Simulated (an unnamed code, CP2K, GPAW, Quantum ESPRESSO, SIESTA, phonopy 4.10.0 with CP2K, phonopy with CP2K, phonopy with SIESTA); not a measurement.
# Sc2C (P-3m1): zone-centre modes from displaced atoms, part 3 of 3

Wanted: relaxed cell and Γ modes of Sc2C (P-3m1), from more than one program.

unnamed code; DFT LDA, scalar-relativistic, plane waves, PAW (first level; the others are named where they enter).

So far, highest optical zone-centre mode (no LO-TO term) (cm⁻¹): step 6 (linear response in the unnamed code, LDA) 507; step 12 (force constants by phonopy, SIESTA LDA DZP) 513.

### 14. Relaxing the atoms, CP2K GFN1-xTB

The cell is kept, and the atoms are brought to rest at this level, so that the force constants belong to its own geometry. Extended tight binding keeps a minimal basis and fitted matrix elements, to save cost against DFT; its parameters were fitted to molecules.

This step: GFN1-xTB tight binding, periodic (CP2K 2026.2).

Input file relax.py:

```python
import os
import numpy as np
from ase.io import read, write
from ase.calculators.cp2k import CP2K
from ase.constraints import FixSymmetry
from ase.optimize import BFGS

INP = '''&FORCE_EVAL
 &DFT
  &QS
   METHOD xTB
   EPS_DEFAULT 1E-12
   &XTB
    GFN_TYPE 1
    DO_EWALD T
    CHECK_ATOMIC_CHARGES F
   &END
  &END
  &POISSON
   &EWALD
    EWALD_TYPE SPME
    ALPHA 1.0
    GMAX 75
   &END
  &END
  &KPOINTS
   SCHEME MONKHORST-PACK 12 12 1
   GAMMA_CENTERED T
  &END
  &SCF
   EPS_SCF 1E-6
   SCF_GUESS ATOMIC
   ADDED_MOS 8
   &DIAGONALIZATION
   &END
   &MIXING
    METHOD BROYDEN_MIXING
    ALPHA 0.2
    NBUFFER 10
   &END
   &SMEAR
    METHOD FERMI_DIRAC
    ELECTRONIC_TEMPERATURE 1160
   &END
  &END
 &END
&END'''

def calculator(label):
    return CP2K(command='mpirun -n 2 cp2k.psmp -s', label=label, xc=None, basis_set=None, basis_set_file=None, potential_file=None,
                pseudo_potential=None, cutoff=None, max_scf=200, poisson_solver=None, stress_tensor=False, print_level='MEDIUM', inp=INP)

atoms = read('POSCAR')
atoms.set_constraint(FixSymmetry(atoms, symprec=1e-3))
atoms.calc = calculator('relax')
opt = BFGS(atoms, trajectory='relax.traj')
if not opt.run(fmax=0.002, steps=80):
    raise RuntimeError('relaxation not converged')
print('cell', atoms.cell.cellpar().round(4), 'volume per atom', round(atoms.get_volume() / len(atoms), 4))
```

Input file POSCAR:

```
C  Sc
 1.0000000000000000
     3.2380292147630518    0.0000000000000000    0.0000000000000000
    -1.6190146073815259    2.8042155581809802    0.0000000000000000
     0.0000000000000000    0.0000000000000000   28.6000000000000014
 C   Sc 
   1   2
Direct
  0.0000000000000000 -0.0000000000000000  0.3496503496666666
  0.3333333333333334  0.6666666666666667  0.3916199276239005
  0.6666666666666665  0.3333333333333334  0.3076807717094327
```

The run is started by

```bash
$ python relax.py
```

The log of the run:

```text
[clock times left out]
Step          Energy          fmax
BFGS:    0     -110.693139        1.526039
BFGS:    1     -110.756516        1.382757
BFGS:    2     -111.103848        0.450162
BFGS:    3     -111.162101        0.168201
BFGS:    4     -111.173832        0.039732
BFGS:    5     -111.174657        0.005663
BFGS:    6     -111.174944        0.000230
cell [  3.238   3.238  28.6    90.     90.    120.   ] volume per atom 86.5639
```

Hardware: 2 MPI ranks of Arm Neoverse V1, shared host.

Relaxation path:

```csv
step,energy less that of the first step (eV),largest force (eV/Å)
1,0.0000,1.5260
2,-0.0634,1.3828
3,-0.4107,0.4502
4,-0.4690,0.1682
5,-0.4807,0.0397
6,-0.4815,0.0057
7,-0.4818,0.0002
```

The atoms that moved most (Å):

```csv
atom,dx,dy,dz,length
Sc2,0.000,0.000,0.397,0.397
Sc3,0.000,0.000,-0.397,0.397
```

Final coordinates:

```xyz
3
Lattice="3.2380 0.0000 0.0000 -1.6190 2.8042 0.0000 0.0000 0.0000 28.6000" Properties=species:S:1:pos:R:3
C     0.0000    0.0000   10.0000
Sc    0.0000    1.8695   11.5970
Sc    1.6190    0.9347    8.4030
```

The free energy falls by 160.6 meV an atom, and the optimiser's largest gradient ends at 2.3e-4 eV/Å.

### 15. Forces on displaced atoms, CP2K GFN1-xTB

In this tall cell the chosen directions point almost along c, so the in-plane shifts are only some thousandths of an Å and the in-plane and shear modes carry more noise.

Input file forces.py:

```python
import os
import numpy as np
from ase.io import read, write
from ase.calculators.cp2k import CP2K
from glob import glob

INP = '''&FORCE_EVAL
 &DFT
  &QS
   METHOD xTB
   EPS_DEFAULT 1E-12
   &XTB
    GFN_TYPE 1
    DO_EWALD T
    CHECK_ATOMIC_CHARGES F
   &END
  &END
  &POISSON
   &EWALD
    EWALD_TYPE SPME
    ALPHA 1.0
    GMAX 75
   &END
  &END
  &KPOINTS
   SCHEME MONKHORST-PACK 12 12 1
   GAMMA_CENTERED T
  &END
  &SCF
   EPS_SCF 1E-6
   SCF_GUESS ATOMIC
   ADDED_MOS 8
   &DIAGONALIZATION
   &END
   &MIXING
    METHOD BROYDEN_MIXING
    ALPHA 0.2
    NBUFFER 10
   &END
   &SMEAR
    METHOD FERMI_DIRAC
    ELECTRONIC_TEMPERATURE 1160
   &END
  &END
 &END
&END'''

def calculator(label):
    return CP2K(command='mpirun -n 2 cp2k.psmp -s', label=label, xc=None, basis_set=None, basis_set_file=None, potential_file=None,
                pseudo_potential=None, cutoff=None, max_scf=200, poisson_solver=None, stress_tensor=False, print_level='MEDIUM', inp=INP)

forces = []
for name in sorted(glob('POSCAR-*')):
    atoms = read(name, format='vasp')
    atoms.calc = calculator(name.replace('POSCAR', 'disp'))
    forces.append(atoms.get_forces())
    print(name, 'energy', round(atoms.get_potential_energy(), 6), 'eV  largest force', round(float(abs(forces[-1]).max()), 5), 'eV/A', flush=True)
    atoms.calc.close()
np.save('forces.npy', np.array(forces))
```

Input file POSCAR:

```
C  Sc
 1.0000000000000000
     3.2380292315257480    0.0000000000000000    0.0000000000000000
    -1.6190146157628740    2.8042155726979012    0.0000000000000000
     0.0000000000000000    0.0000000000000000   28.5999999999999979
 C   Sc 
   1   2
Direct
  0.0000000000000000  0.0000000000000000  0.3496503000000001
  0.3333333333333334  0.6666666666666667  0.4054905500000001
  0.6666666666666666  0.3333333333333334  0.2938100500000001
```

Input file displace.py:

```python
import phonopy
from phonopy.interface.calculator import read_crystal_structure, write_supercells_with_displacements

cell, info = read_crystal_structure('POSCAR', interface_mode='vasp')
ph = phonopy.Phonopy(cell, supercell_matrix=[1, 1, 1], primitive_matrix='P')
ph.generate_displacements(distance=0.03)
write_supercells_with_displacements('vasp', ph.supercell, ph.supercells_with_displacements)
ph.save('phonopy_disp.yaml')
print(len(ph.supercells_with_displacements), 'displaced supercells of', len(ph.supercell), 'atoms')
```

The run is started by

```bash
$ python displace.py
$ python forces.py
```

The log of the run:

```text
POSCAR-001 energy -111.175598 eV  largest force 0.06395 eV/A
POSCAR-002 energy -111.174503 eV  largest force 0.04215 eV/A
POSCAR-003 energy -111.174444 eV  largest force 0.04417 eV/A
```

Hardware: 2 MPI ranks.

The largest force components lie between 0.042 and 0.064 eV/Å.

### 16. From forces to phonons, CP2K GFN1-xTB

Input file phonons.py:

```python
import numpy as np
import phonopy

ph = phonopy.load('phonopy_disp.yaml', produce_fc=False, is_nac=False)
f = np.load('forces.npy')
ph.forces = f - f.mean(axis=1, keepdims=True)
ph.produce_force_constants()
ph.symmetrize_force_constants()
ph.run_qpoints([[0, 0, 0]])
print('THz', np.round(ph.qpoints.frequencies[0], 3))
ph.set_irreps([0, 0, 0], degeneracy_tolerance=0.05)
ph.show_irreps()
```

The run is started by

```bash
$ python phonons.py
```

The log of the run:

```text
THz [-7.04  -0.     0.     0.     1.275  1.275  3.143  3.331  3.331]

-------------------------------
  Irreducible representations
-------------------------------
q-point: [0. 0. 0.]
Point group: -3m
Point group at q-point: -3m

Original rotation matrices:

     1         2         3         4         5         6
 --------  --------  --------  --------  --------  --------
  1  0  0  -1  0  0   0 -1  0   0  1  0  -1  1  0   1 -1  0
  0  1  0   0 -1  0   1 -1  0  -1  1  0  -1  0  0   1  0  0
  0  0  1   0  0 -1   0  0  1   0  0 -1   0  0  1   0  0 -1

     7         8         9        10        11        12
 --------  --------  --------  --------  --------  --------
  0  1  0   0 -1  0   1 -1  0  -1  1  0  -1  0  0   1  0  0
  1  0  0  -1  0  0   0 -1  0   0  1  0  -1  1  0   1 -1  0
  0  0 -1   0  0  1   0  0 -1   0  0  1   0  0 -1   0  0  1

Transformation matrix:

 1.000  0.000  0.000
 0.000  1.000  0.000
 0.000  0.000  1.000

Rotation matrices after transformation matrix:

     E         i        C3        S6        C3        S6
 --------  --------  --------  --------  --------  --------
  1  0  0  -1  0  0   0 -1  0   0  1  0  -1  1  0   1 -1  0
  0  1  0   0 -1  0   1 -1  0  -1  1  0  -1  0  0   1  0  0
  0  0  1   0  0 -1   0  0  1   0  0 -1   0  0  1   0  0 -1

    C2'       sgd       C2'       sgd       C2'       sgd
 --------  --------  --------  --------  --------  --------
  0  1  0   0 -1  0   1 -1  0  -1  1  0  -1  0  0   1  0  0
  1  0  0  -1  0  0   0 -1  0   0  1  0  -1  1  0   1 -1  0
  0  0 -1   0  0  1   0  0 -1   0  0  1   0  0 -1   0  0  1

Character table:

  1 (  -7.040): A2u
    ( 1,   0.0) ( 1, 180.0) ( 1,   0.0) ( 1, 180.0) ( 1,   0.0) ( 1, 180.0)
    ( 1, 180.0) ( 1,   0.0) ( 1, 180.0) ( 1,   0.0) ( 1, 180.0) ( 1,   0.0)

  2 (  -0.000): Not found. Try adjusting tolerance value in IRREPS.
    ( 3,   0.0) ( 3, 180.0) ( 0,   0.0) ( 0,   0.0) ( 0,   0.0) ( 0,   0.0)
    ( 1, 180.0) ( 1,   0.0) ( 1, 180.0) ( 1,   0.0) ( 1, 180.0) ( 1,   0.0)

  5 (   1.275): Eg
    ( 2,   0.0) ( 2,   0.0) ( 1, 180.0) ( 1, 180.0) ( 1, 180.0) ( 1, 180.0)
    ( 0,   0.0) ( 0,   0.0) ( 0,   0.0) ( 0,   0.0) ( 0,   0.0) ( 0,   0.0)

  7 (   3.143): A1g
    ( 1,   0.0) ( 1,   0.0) ( 1,   0.0) ( 1,   0.0) ( 1,   0.0) ( 1,   0.0)
    ( 1,   0.0) ( 1,   0.0) ( 1,   0.0) ( 1,   0.0) ( 1,   0.0) ( 1,   0.0)

  8 (   3.331): Eu
    ( 2,   0.0) ( 2, 180.0) ( 1, 180.0) ( 1,   0.0) ( 1, 180.0) ( 1,   0.0)
    ( 0,   0.0) ( 0,   0.0) ( 0,   0.0) ( 0,   0.0) ( 0,   0.0) ( 0,   0.0)
```

Numbers from this step:

```yaml
highest_optical_zone_centre_mode_no_lo_to_term: 111.1 cm⁻¹
lowest_optical_zone_centre_mode: -234.8 cm⁻¹
```

No LO-TO term; unit eigenvectors of the mass-weighted matrix. Modes at Γ, with each element's share of the kinetic energy (negative means imaginary):

```csv
mode,frequency (cm⁻¹),C %,Sc %
1,-234.8,88,12
2,0.0,12,88
3,0.0,12,88
4,0.0,12,88
5,42.5,0,100
6,42.5,0,100
7,104.9,0,100
8,111.1,88,12
9,111.1,88,12
```

Displacements in mode 1 (-234.8 cm⁻¹), the largest set to 1:
```
C1   0.00  0.00  1.00
Sc2  0.00  0.00 -0.13
Sc3  0.00  0.00 -0.13
```

Displacements in mode 7 (104.9 cm⁻¹), the largest set to 1:
```
C1   0.00  0.00  0.00
Sc2  0.00  0.00  1.00
Sc3  0.00  0.00 -1.00
```

The highest optical mode goes from 507 cm⁻¹ in the first level to 111 cm⁻¹ in the same cell, which was relaxed with LDA and not with GFN1-xTB. An imaginary mode of 235i cm⁻¹ appears.

### 17. Side by side: unnamed-code LDA and CP2K GFN1-xTB

Modes are paired by rank here, not by symmetry.

Numbers from this step:

```
root-mean-square difference : 337.7 cm⁻¹
largest difference          : 455.8 cm⁻¹
```

Mode numbers are those of the first run; the acoustic modes at Γ are left out. Frequencies side by side, by row:

```csv
q (reciprocal lattice),mode,unnamed-code LDA (cm⁻¹),CP2K GFN1-xTB (cm⁻¹)
0 0 0,4,220.9,-234.8
0 0 0,5,220.9,42.53
0 0 0,6,303.2,42.53
0 0 0,7,355.9,104.8
0 0 0,8,507.2,111.1
0 0 0,9,507.2,111.1
```

The largest difference on the solved modes is 455.8 cm⁻¹, 90 % of the first level's highest frequency, between 221 and 235i cm⁻¹ as paired by rank.

### 18. All levels side by side

Results are set side by side.

Optical modes at the zone centre, no LO-TO term. Levels:

```csv
level,volume (Å³/atom),highest (cm⁻¹),median (cm⁻¹),lowest optical (cm⁻¹),imaginary modes,CPU time (s)
unnamed-code LDA,86.56,507.2,329.6,220.9,0,155.2
SIESTA LDA DZP,86.56,513.2,335.5,222.3,0,-
CP2K GFN1-xTB,86.56,111.1,73.7,-234.8,1,-
```

The highest mode spans 111.1 to 513.2 cm⁻¹ over the rows.

### 19. Summary of results

| Item | Value |
| --- | --- |
| space group after relaxation | P-3m1 |
| area per atom | 3.03 Å² |
| highest and lowest optical mode, unnamed-code LDA | 507 and 221 cm⁻¹ |
| highest and lowest optical mode, SIESTA LDA DZP | 513 and 222 cm⁻¹ |
| highest and lowest optical mode, CP2K GFN1-xTB | 111 and -235 cm⁻¹ |
| highest optical zone-centre mode (no LO-TO term) (first level) | 507.2 cm⁻¹ |

What this shows: With unnamed-code LDA the optical modes of Sc2C at the zone centre run from 221 to 507 cm⁻¹, so it is stable at Γ. In the first level's cell, SIESTA LDA DZP misses unnamed-code LDA by 0.99 %, and CP2K GFN1-xTB, the farthest, misses it by 67 % of its highest frequency (root mean square). SIESTA LDA DZP and CP2K GFN1-xTB stand 67 % apart by the same measure. Imaginary modes count as negative numbers here; near zero a small change of the force constants moves a frequency far, so these shares overstate differences in soft modes and another measure could rank the levels otherwise. Where modes are paired by rank, a crossing of modes can hide larger changes than these shares show. No phonons were obtained from Quantum ESPRESSO LDA and GPAW LDA dzp. Only CP2K GFN1-xTB has imaginary modes at the zone centre. Fitted and semiempirical models are trusted only near the systems that they were fitted to. These are harmonic frequencies at zero temperature: anharmonic shifts and linewidths and thermal expansion are left out. The sheet is repeated along c with vacuum between and no cut of the Coulomb interaction. In a metal the frequencies hang on the k mesh and the smearing, most of all near Kohn anomalies. The sheet was typed on a prototype. The electrons are smeared by 0.0999611 and 0.1 eV in the forces, which acts like an electron temperature; in a metal or semimetal, modes can move by several per cent with it and with the k mesh.

[Host names and launcher messages were left out of these logs when they were recorded.]

[Logs are printed without paths, hosts, clocks, repeated set-up lines and the standing remarks that a program may print on its own settings, such as how far it seeks lower states.]

[Hosts, paths, dates, database ids (printed as entryN), source tags and the programs' standing remarks are cut or masked in the printed files.]

[This study's Quantum ESPRESSO runs used version 7.5.]
